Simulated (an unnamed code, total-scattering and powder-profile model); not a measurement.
## Local structure from G(r)

The sample is crystalline K2HN. Simulated PDF in the usual small-box form: Gaussian pair peaks weighted by bi bj/⟨b⟩² (atomic numbers for X-rays), the baseline −4πρ₀r, resolution damping and a Fourier cut at Qmax. Settings: X-ray weights (bi = Z) (H as D), Uiso K 0.0102, N 0.0114, H 0.013 Å², Qmax 35 Å⁻¹, Qdamp 0.02 Å⁻¹, Qbroad 0.01 Å⁻¹, δ₂ 1 Å², r up to 10.0 Å.

r in Å, G in Å⁻²: 0.90 -0.6, 1.00 -0.5, 1.10 -0.6, 1.20 -0.8, 1.30 -0.8, 1.40 -0.9, 1.50 -0.9, 1.60 -1.0, 1.70 -1.1, 1.80 -1.1, 1.90 -1.2, 2.00 -1.2, 2.10 -1.3, 2.20 -1.4, 2.30 -1.4, 2.40 -1.3, 2.50 -1.2, 2.60 -0.8, 2.70 -0.1, 2.80 0.7, 2.90 1.0, 3.00 0.5, 3.10 0.1, 3.20 1.1, 3.30 3.5, 3.40 4.9, 3.50 3.6, 3.60 1.1, 3.70 -0.9, 3.80 -1.9, 3.90 -2.3, 4.00 -2.5, 4.10 -2.5, 4.20 -2.6, 4.30 -2.6, 4.40 -2.6, 4.50 -2.1, 4.60 -0.4, 4.70 2.9, 4.80 6.2, 4.90 6.2, 5.00 2.9, 5.10 -0.6, 5.20 -1.9, 5.30 -1.6, 5.40 -0.9, 5.50 -0.5, 5.60 -0.1, 5.70 1.1, 5.80 2.7, 5.90 3.5, 6.00 2.4, 6.10 0.2, 6.20 -2.0, 6.30 -3.2, 6.40 -3.7, 6.50 -3.7, 6.60 -3.2, 6.70 -2.1, 6.80 -1.0, 6.90 -0.9, 7.00 -1.7, 7.10 -2.3, 7.20 -1.7, 7.30 -0.5, 7.40 1.3, 7.50 3.9, 7.60 6.1, 7.70 6.0, 7.80 3.5, 7.90 0.1, 8.00 -2.2, 8.10 -2.2, 8.20 0.2, 8.30 3.5, 8.40 5.4, 8.50 4.4, 8.60 1.4, 8.70 -1.3, 8.80 -2.5, 8.90 -2.8, 9.00 -2.9, 9.10 -3.3, 9.20 -3.7, 9.30 -4.0, 9.40 -4.0, 9.50 -3.4, 9.60 -2.0, 9.70 -0.4, 9.80 0.3, 9.90 0.3, 10.00 0.9

**Question.** Assign the peaks at low r and give the coordination.

| maximum (Å) | G (Å⁻²) | heaviest pairs near it |
| --- | --- | --- |
| 2.89 | 1.0 | K–N 2.764 to 2.926 Å, 3 per K on average |
| 3.40 | 4.9 | K–K 3.352 to 3.411 Å, 5 per K on average; K–N 3.314 Å, 1 per K on average |

Weights bi bj/⟨b⟩² an atom pair: K–K 2.73, K–N 1.01, K–H 0.14, N–N 0.37, N–H 0.05, H–H 0.01.

Further pairs under 3.3 Å, not among the heaviest above: N–H 1.044 Å, 1 per N; K–H 2.500 Å, 1 per K; K–H 2.990 Å, 2 per K.

Below the shortest distance G follows −4πρ₀r with ρ₀ = 0.0497 Å⁻³, a slope of -0.624 Å⁻³. The cut at Qmax adds ripples of period 2π/Qmax = 0.18 Å.

The structure:

Space group Imm2 (no. 44), a = 4.7475 Å, b = 6.9339 Å, c = 4.8935 Å.

| site | atom | x | y | z |
| --- | --- | --- | --- | --- |
| 4d | K | 1/2 | 0.2417 | 0.0317 |
| 2a | N | 1/2 | 1/2 | 0.4618 |
| 2a | H | 1/2 | 1/2 | 0.6753 |

A made-up structure: cell and coordinates come from a PBEsol relaxation of a made-up starting structure.

Measured cost: 28 s on 4 threads of Arm Neoverse V2, shared host (unnamed code, cell relaxation, PBEsol, K2HN, 4 atoms, k-mesh 8×8×8, cutoff 420 eV).

[A formula made up here can match a known compound.]
